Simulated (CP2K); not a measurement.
# NEXAFS of carbon monoxide from linear-response TDDFT

Aim: the absorption lines of gas-phase carbon monoxide (O K edge), atom by atom, and how they depend on functional, basis and the core-level correction.

Calculated with CP2K 2026.2; linear-response TDDFT with core-valence separation, all-electron GAPW.

### 1. The structure

Bond lengths: C1–O2 1.128 Å.

### 2. Relaxing the start structure

The start structure is a rough guess, built from the bonding pattern.

run.inp reads:

```
&GLOBAL
  PROJECT mol
  RUN_TYPE GEO_OPT
  PRINT_LEVEL LOW
  PREFERRED_DIAG_LIBRARY SCALAPACK
&END GLOBAL
&MOTION
  &GEO_OPT
    OPTIMIZER BFGS
    MAX_ITER 60
    MAX_FORCE 6.0E-4
    MAX_DR 6.0E-3
    RMS_DR 3.0E-3
  &END GEO_OPT
&END MOTION
&FORCE_EVAL
  &DFT
    BASIS_SET_FILE_NAME BASIS_MOLOPT_UZH
    POTENTIAL_FILE_NAME POTENTIAL_UZH
    CHARGE 0
    &MGRID
      CUTOFF 320
      REL_CUTOFF 40
    &END MGRID
    &SCF
      EPS_SCF 1.0E-6
      MAX_SCF 60
    &END SCF
    &XC
      &XC_FUNCTIONAL PBE
      &END XC_FUNCTIONAL
    &END XC
  &END DFT
  &SUBSYS
    &CELL
      ABC 9 9 9
      PERIODIC XYZ
    &END CELL
    &TOPOLOGY
      &CENTER_COORDINATES
      &END CENTER_COORDINATES
    &END TOPOLOGY
    &COORD
      C     0.564100    0.000000    0.000000
      O    -0.564100    0.000000    0.000000
    &END COORD
    &KIND C
      BASIS_SET TZV2P-MOLOPT-PBE-GTH-q4
      POTENTIAL GTH-PBE-q4
    &END KIND
    &KIND O
      BASIS_SET TZV2P-MOLOPT-PBE-GTH-q6
      POTENTIAL GTH-PBE-q6
    &END KIND
  &END SUBSYS
&END FORCE_EVAL
```

The run is started by

```bash
$ OMP_NUM_THREADS=2 cp2k.psmp -i run.inp -o run.out
```

Numbers of over 12 decimals in the logs are rounded to 6 here.

The log of the run:

```text
 [... set-up and first SCF ...]
    12 DIIS/Diag.  0.14E-05    0.2     0.00000053       -21.6790976235 -5.00E-11
  *** SCF run converged in    12 steps ***
  Electronic density on regular grids:         -9.9999999809        0.0000000191
  Core density on regular grids:                9.9999999995       -0.0000000005
  Total charge density on r-space grids:        0.0000000187
  Total charge density g-space grids:           0.0000000187
  Overlap energy of the core charge distribution:               3.71481e-06
[...]
Total charge density on r-space grids:        0.0000000519
  Total charge density g-space grids:           0.0000000519
  Overlap energy of the core charge distribution:               2.58333e-06
  Self energy of the core charge distribution:                -54.873384
  Core Hamiltonian energy:                                     15.647149
  Hartree energy:                                              22.619008
  Exchange-correlation energy:                                 -5.072454
  Total energy:                                               -21.679678
 ENERGY| Total FORCE_EVAL ( QS ) energy [hartree]            -21.679678
```

Elapsed: 17 s, on 2 threads of Arm Neoverse V2, shared host; peak memory 0.49 GiB; 30 s of CPU time.

The optimisation converged. Bond lengths (Å): C1–O2 1.143.

### 3. O K edge, PBEh(45%), aug-cc-pVTZ

One atom of each bonding pattern is excited: O2 (bonded to C).

run.inp reads:

```
&GLOBAL
  PROJECT mol
  RUN_TYPE ENERGY
  PRINT_LEVEL LOW
  PREFERRED_DIAG_LIBRARY SCALAPACK
&END GLOBAL
&FORCE_EVAL
  &DFT
    BASIS_SET_FILE_NAME EMSL_BASIS_SETS
    POTENTIAL_FILE_NAME POTENTIAL
    AUTO_BASIS RI_XAS MEDIUM
    CHARGE 0
    &MGRID
      CUTOFF 300
      REL_CUTOFF 50
      NGRIDS 5
    &END MGRID
    &QS
      METHOD GAPW
    &END QS
    &POISSON
      PERIODIC NONE
      PSOLVER WAVELET
    &END POISSON
    &SCF
      SCF_GUESS ATOMIC
      EPS_SCF 1.0E-07
      MAX_SCF 60
    &END SCF
    &XC
      &XC_FUNCTIONAL
        &HYB_GGA_XC_PBEH
          _BETA 0.45
        &END HYB_GGA_XC_PBEH
      &END XC_FUNCTIONAL
      &HF
        FRACTION 0.45
        &MEMORY
          MAX_MEMORY 3600
        &END MEMORY
      &END HF
    &END XC
    &XAS_TDP
      &DONOR_STATES
        DEFINE_EXCITED BY_INDEX
        ATOM_LIST 2
        STATE_TYPES 1s
        N_SEARCH 2
        LOCALIZE
      &END DONOR_STATES
      TAMM_DANCOFF T
      N_EXCITED 30
      GRID O 150 200
      &KERNEL
        RI_REGION 3
        &XC_FUNCTIONAL
          &HYB_GGA_XC_PBEH
            _BETA 0.45
          &END HYB_GGA_XC_PBEH
        &END XC_FUNCTIONAL
        &EXACT_EXCHANGE
          FRACTION 0.45
        &END EXACT_EXCHANGE
      &END KERNEL
    &END XAS_TDP
    &LOCALIZE
    &END LOCALIZE
  &END DFT
  &SUBSYS
    &CELL
      ABC 10 10 10
      PERIODIC NONE
    &END CELL
    &TOPOLOGY
      &CENTER_COORDINATES
      &END CENTER_COORDINATES
    &END TOPOLOGY
    &COORD
      C     0.571377    0.000000    0.000000
      O    -0.571377   -0.000000   -0.000000
    &END COORD
    &KIND C
      BASIS_SET aug-cc-pVTZ
      POTENTIAL ALL
    &END KIND
    &KIND O
      BASIS_SET aug-cc-pVTZ
      POTENTIAL ALL
    &END KIND
  &END SUBSYS
&END FORCE_EVAL
```

The log of the run:

```text
[banner, memory and clock lines left out]
 [... set-up lines ...]
 [... banner ...]
 TOTAL NUMBERS AND MAXIMUM NUMBERS
  Total number of            - Atomic kinds:                                   2
                             - Atoms:                                          2
                             - Shell sets:                                    26
                             - Shells:                                        28
                             - Primitive Cartesian functions:                 44
                             - Cartesian basis functions:                    110
                             - Spherical basis functions:                     92
  Maximum angular momentum of the orbital basis functions:                     3
 SCF PARAMETERS         Density guess:                                    ATOMIC
                        max_scf:                                              60
                        max_scf_history:                                       0
                        max_diis:                                              4
                        eps_scf:                                        1.00E-07
                        eps_scf_history:                                0.00E+00
                        eps_diis:                                       1.00E-01
                        eps_eigval:                                     1.00E-05
                        level_shift [a.u.]:                             0.000000
                        Mixing method:                           DIRECT_P_MIXING
                        No outer SCF
 Extrapolation method: initial_guess
 Number of electrons:                                                         14
 Number of occupied orbitals:                                                  7
 Number of molecular orbitals:                                                 7
 Number of orbital functions:                                                 92
 Number of independent orbital functions:                                     92
 SCF WAVEFUNCTION OPTIMIZATION
  Step     Update method      Time    Convergence         Total energy    Change
     1 P_Mix/Diag. 0.40E+00    3.5     0.18544689      -113.3299347578 -1.13E+02
     2 P_Mix/Diag. 0.40E+00    0.7     0.11443942      -113.2430865853  8.68E-02
     3 P_Mix/Diag. 0.40E+00    0.7     0.06980497      -113.2197211617  2.34E-02
     4 DIIS/Diag.  0.75E-02    0.7     0.04285905      -113.2159168465  3.80E-03
     5 DIIS/Diag.  0.15E-01    0.7     0.01425144      -113.2247838309 -8.87E-03
     6 DIIS/Diag.  0.34E-01    0.7     0.01319072      -113.2239874239  7.96E-04
     7 DIIS/Diag.  0.17E-01    0.7     0.01220461      -113.2247426070 -7.55E-04
     8 DIIS/Diag.  0.52E-03    0.7     0.00034698      -113.2249781871 -2.36E-04
     9 DIIS/Diag.  0.20E-03    0.7     0.00002550      -113.2249783525 -1.65E-07
    10 DIIS/Diag.  0.55E-04    0.7     0.00000995      -113.2249783611 -8.57E-09
    11 DIIS/Diag.  0.61E-05    0.7     0.00000126      -113.2249783619 -8.01E-10
    12 DIIS/Diag.  0.16E-05    0.7     0.00000038      -113.2249783619 -1.46E-11
    13 DIIS/Diag.  0.54E-07    0.7     9.2165E-09      -113.2249783619 -9.81E-13
  *** SCF run converged in    13 steps ***
  Electronic density on regular grids:        -10.1834447215        3.8165552785
  Core density on regular grids:               14.0000000000        0.0000000000
  Hard and soft densities (Lebedev):          -67.0761076887      -63.2595530447
  Total Rho_soft + Rho1_hard - Rho1_soft      -13.9999993655
  Total charge density (r-space):               0.0000006345
  Total Rho_soft + Rho0_soft (g-space):         0.0000004863
  Overlap energy of the core charge distribution:               9.91871e-06
  Self energy of the core charge distribution:               -102.022867
  Core Hamiltonian energy:                                    -14.167285
  Hartree energy:                                              20.997747
  Exchange-correlation energy:                                 -3.015575
  Hartree-Fock Exchange energy:                                -5.982885
  GAPW| Exc from hard and soft atomic rho1:                    -4.747874
  GAPW| local Eh = 1 center integrals:                         -4.286249
  Total energy:                                              -113.224978
  !===========================================================================!
  !                              XAS TDP                                      !
  !    Starting TDDFPT driven X-rays absorption spectroscopy calculations     !
  !===========================================================================!
  # Create and initialize the XAS_TDP environment
 LOCALIZE| The spread relative to a set of orbitals is computed
 LOCALIZE| Orbitals to be localized: Those with index between          1 and        2
 LOCALIZE| Spread defined by the Berry phase operator
 LOCALIZE| Optimal unitary transformation generated by Jacobi algorithm
  XAS_TDP| Reference calculation: Restricted Closed-Shell Kohn-Sham
  XAS_TDP| Tamm-Dancoff Approximation (TDA): On
  XAS_TDP| Transition Dipole Representation: VELOCITY
  XAS_TDP| EPS_PGF_XAS: 1.0E-05 (= EPS_PGF_ORB)
  XAS_TDP| EPS_FILTER: 1.0E-10
  XAS_TDP| Radial Grid(s) Info: Kind,  na,  nr
                                   O, 150, 200
  XAS_TDP| RI Region's Radius:  3.00 Ang
  XAS_TDP| XC Kernel Functional(s) used for the kernel:
 [... set-up lines ...]
  XAS_TDP| Exact Exchange Kernel: Yes
  EXACT_EXCHANGE| Scale: 0.450
  EXACT_EXCHANGE| Potential : Coulomb
  EXACT_EXCHANGE| EPS_SCREENING: 1.0E-08
  XAS_TDP| Overlap matrix occupation:  1.00
  # Localizing core orbitals for better identification
    Spread Functional     sum_in -w_i ln(|z_in|^2)    sum_in w_i(1-|z_in|^2)
                          sum_in w_i(1-|z_in|^2)/n
    Initial Spread (Berry) :                 0.1520092947        0.1517780753
                                             0.0758890376
    Localization by iterative Jacobi rotation
    Localization  for spin   1 converged in      1 iterations
    Spread Functional     sum_in -w_i ln(|z_in|^2)    sum_in w_i(1-|z_in|^2)
                          sum_in w_i(1-|z_in|^2)/n
    Total Spread (Berry) :                   0.1520091376        0.1517779187
                                             0.0758889593
  # Diagonalize localized MOs wrt the KS matrix in the subspace of each excited
    atom for better donor state identification.
  # Assign the relevant subset of the    2  lowest energy MOs to excited atoms
                    Associated    Associated        Distance to   MO spread (Ang^2)
  Spin  MO index    atom index     atom kind    MO center (Ang)   -w_i ln(|z_ij|^2)
     1         1             2             O          1.386E-04           1.499E-02
  # Integrating the xc kernel on the atomic grids ...
      Excited atom, natoms in RI_REGION:
                 2                    2
  # Computing the RI 3-center Coulomb integrals ...
  # Computing the RI 3-center Exchange integrals for batch    1(/   1) of 1 atoms of kind: O
  # Start of calculations for donor state of type 1s for atom   2 of kind O
    The following localized MO(s) have been associated with the donor state(s)
    based on the overlap with the components of a minimal STO basis:
                                             Spin   MO index     overlap(sum)
                                                1          1          1.00011
    The next best overlap for spin 1 is 0.00000 for MO with index    1
    Mulliken population analysis retricted to the associated MO(s) yields:
                                                  Spin  MO index     charge
                                                     1         1      1.001
    Calculations done:
    First singlet XAS excitation energy (eV):                529.111126
  !===========================================================================!
  !     End of TDDFPT driven X-rays absorption spectroscopy calculations      !
  !===========================================================================!
 ENERGY| Total FORCE_EVAL ( QS ) energy [hartree]           -113.224978
```

Wall time 17 s (2 threads); peak memory 1.1 GiB.

92 basis functions. The leading line of an atom is its first one with 35 % of the strongest within 2.5 eV of its lowest line over the strength cut. The first lines with a strength over 0.0015, states within 0.01 eV together:

| atom | energy (eV) | states | strength, one atom |
| --- | --- | --- | --- |
| O2 (bonded to C) | 529.11 | 2 | 0.0844 |
|  | 537.00 | 1 | 0.0027 |
|  | 537.31 | 2 | 0.0105 |
|  | 541.35 | 1 | 0.0184 |
|  | 542.41 | 2 | 0.0075 |
|  | 543.87 | 2 | 0.0027 |
|  | 544.48 | 1 | 0.0026 |

On this uncorrected scale the thresholds (GW2X ionisation energy less its shift, from the run below) lie at O2 535.7 eV; lines above them are discretised continuum.

Broadened with Gaussians of full width 0.5 eV, alike atoms added (oscillator strength per eV; rows of zeros left out):

| E (eV) | sum |
| --- | --- |
| 528.50 | 0.003 |
| 528.75 | 0.038 |
| 529.00 | 0.138 |
| 529.25 | 0.128 |
| 529.50 | 0.030 |
| 529.75 | 0.002 |
| 533.75 | 0.001 |
| 534.00 | 0.002 |
| 534.25 | 0.002 |
| 534.50 | 0.001 |
| 535.25 | 0.001 |
| 535.50 | 0.001 |
| 535.75 | 0.001 |
| 536.75 | 0.003 |
| 537.00 | 0.012 |
| 537.25 | 0.022 |
| 537.50 | 0.014 |
| 537.75 | 0.002 |
| 540.75 | 0.001 |
| 541.00 | 0.009 |
| 541.25 | 0.031 |
| 541.50 | 0.026 |
| 541.75 | 0.006 |
| 542.00 | 0.003 |
| 542.25 | 0.011 |
| 542.50 | 0.013 |
| 542.75 | 0.004 |

### 4. GW2X correction, O K edge

Changed: GW2X switched on. The orbitals of the earlier run with this functional and basis are copied in, so most of the SCF is skipped.

Edit run.inp of step 3 so:

```diff
@@ -25,3 +25,3 @@
     &SCF
-      SCF_GUESS ATOMIC
+      SCF_GUESS RESTART
       EPS_SCF 1.0E-07
@@ -64,2 +64,4 @@
       &END KERNEL
+      &GW2X
+      &END GW2X
     &END XAS_TDP
```

The log of the run:

```text
 [... SCF ...]
 Total energy:                                              -113.224978
 [...]
  # Start of calculations for donor state of type 1s for atom   2 of kind O
    The following localized MO(s) have been associated with the donor state(s)
    based on the overlap with the components of a minimal STO basis:
                                             Spin   MO index     overlap(sum)
                                                1          1          1.00011
    The next best overlap for spin 1 is 0.00000 for MO with index    1
    Mulliken population analysis retricted to the associated MO(s) yields:
                                                  Spin  MO index     charge
                                                     1         1      1.001
    - GW2X correction for donor MO with spin  1 and MO index    1:
                             iteration                convergence (eV)
                                     1                       17.676955
                                     2                        4.894882
                                     3                        0.126093
                                     4                        0.000068
      Final GW2X shift for this donor MO (eV):   3.824100
    Calculations done:
    First singlet XAS excitation energy (eV):                532.935227
    Ionization potentials for XPS (GW2X):                    539.489736
  !===========================================================================!
  !     End of TDDFPT driven X-rays absorption spectroscopy calculations      !
  !===========================================================================!
 ENERGY| Total FORCE_EVAL ( QS ) energy [hartree]           -112.773945
```

It took 8.9 s on 2 threads; peak memory 1.1 GiB; 14 s of CPU time.

The closing ENERGY line (-112.774 Ha) differs from the SCF total energy (-113.225 Ha); it is printed after the GW2X step and isn't used here.

Against PBEh(45%) in aug-cc-pVTZ, the leading line moves by +3.82 eV, to 532.93 eV.

| atom | GW2X shift (eV) | core ionisation energy (eV) | leading line (eV) | term value (eV) |
| --- | --- | --- | --- | --- |
| O2 | 3.82 | 539.49 | 532.93 | 6.56 |

### 5. Another functional, O K edge

Changed: functional from PBEh(45%) to PBEh(60%).

Edit run.inp of step 3 so:

```diff
@@ -32,3 +32,3 @@
         &HYB_GGA_XC_PBEH
-          _BETA 0.45
+          _BETA 0.60
         &END HYB_GGA_XC_PBEH
@@ -36,3 +36,3 @@
       &HF
-        FRACTION 0.45
+        FRACTION 0.6
         &MEMORY
@@ -57,3 +57,3 @@
           &HYB_GGA_XC_PBEH
-            _BETA 0.45
+            _BETA 0.60
           &END HYB_GGA_XC_PBEH
@@ -61,3 +61,3 @@
         &EXACT_EXCHANGE
-          FRACTION 0.45
+          FRACTION 0.6
         &END EXACT_EXCHANGE
```

The log of the run:

```text
 [... SCF ...]
 Total energy:                                              -113.225155
 [...]
  # Start of calculations for donor state of type 1s for atom   2 of kind O
    The following localized MO(s) have been associated with the donor state(s)
    based on the overlap with the components of a minimal STO basis:
                                             Spin   MO index     overlap(sum)
                                                1          1          0.99985
    The next best overlap for spin 1 is 0.00000 for MO with index    1
    Mulliken population analysis retricted to the associated MO(s) yields:
                                                  Spin  MO index     charge
                                                     1         1      1.000
    Calculations done:
    First singlet XAS excitation energy (eV):                534.832252
  !===========================================================================!
  !     End of TDDFPT driven X-rays absorption spectroscopy calculations      !
  !===========================================================================!
 ENERGY| Total FORCE_EVAL ( QS ) energy [hartree]           -113.225155
```

It took 18 s on 2 threads; peak memory 1.1 GiB; 29 s of CPU time.

Against PBEh(45%) in aug-cc-pVTZ, the leading line moves by +5.72 eV, to 534.83 eV; the strength of O2's goes from 0.0844 to 0.0953. The next line of O2 over the strength cut lies 5.97 eV higher, against 7.89.

### 6. Another functional, O K edge

Changed: functional from PBEh(45%) to PBE0.

Edit run.inp of step 3 so:

```diff
@@ -32,3 +32,2 @@
         &HYB_GGA_XC_PBEH
-          _BETA 0.45
         &END HYB_GGA_XC_PBEH
@@ -36,3 +35,3 @@
       &HF
-        FRACTION 0.45
+        FRACTION 0.25
         &MEMORY
@@ -57,3 +56,2 @@
           &HYB_GGA_XC_PBEH
-            _BETA 0.45
           &END HYB_GGA_XC_PBEH
@@ -61,3 +59,3 @@
         &EXACT_EXCHANGE
-          FRACTION 0.45
+          FRACTION 0.25
         &END EXACT_EXCHANGE
```

The log of the run:

```text
 [... SCF ...]
 Total energy:                                              -113.226320
 [...]
  # Start of calculations for donor state of type 1s for atom   2 of kind O
    The following localized MO(s) have been associated with the donor state(s)
    based on the overlap with the components of a minimal STO basis:
                                             Spin   MO index     overlap(sum)
                                                1          1          1.00047
    The next best overlap for spin 1 is 0.00000 for MO with index    1
    Mulliken population analysis retricted to the associated MO(s) yields:
                                                  Spin  MO index     charge
                                                     1         1      1.001
    Calculations done:
    First singlet XAS excitation energy (eV):                521.374239
  !===========================================================================!
  !     End of TDDFPT driven X-rays absorption spectroscopy calculations      !
  !===========================================================================!
 ENERGY| Total FORCE_EVAL ( QS ) energy [hartree]           -113.226320
```

Elapsed: 16 s, on 2 threads; peak memory 1.1 GiB.

Against PBEh(45%) in aug-cc-pVTZ, the leading line moves by -7.74 eV, to 521.37 eV; the strength of O2's goes from 0.0844 to 0.0707. The next line of O2 over the strength cut lies 6.55 eV higher, against 7.89.

[end of part 1 of 2]

[Banner, clock and machine lines of the logs are left out without a mark of their own.]

[Logs are printed without paths, hosts, clocks, repeated set-up lines and the standing remarks that a program may print on its own settings, such as how far it seeks lower states.]

[Hosts, paths, dates, database ids (printed as entryN), source tags and the programs' standing remarks are cut or masked in the printed files.]
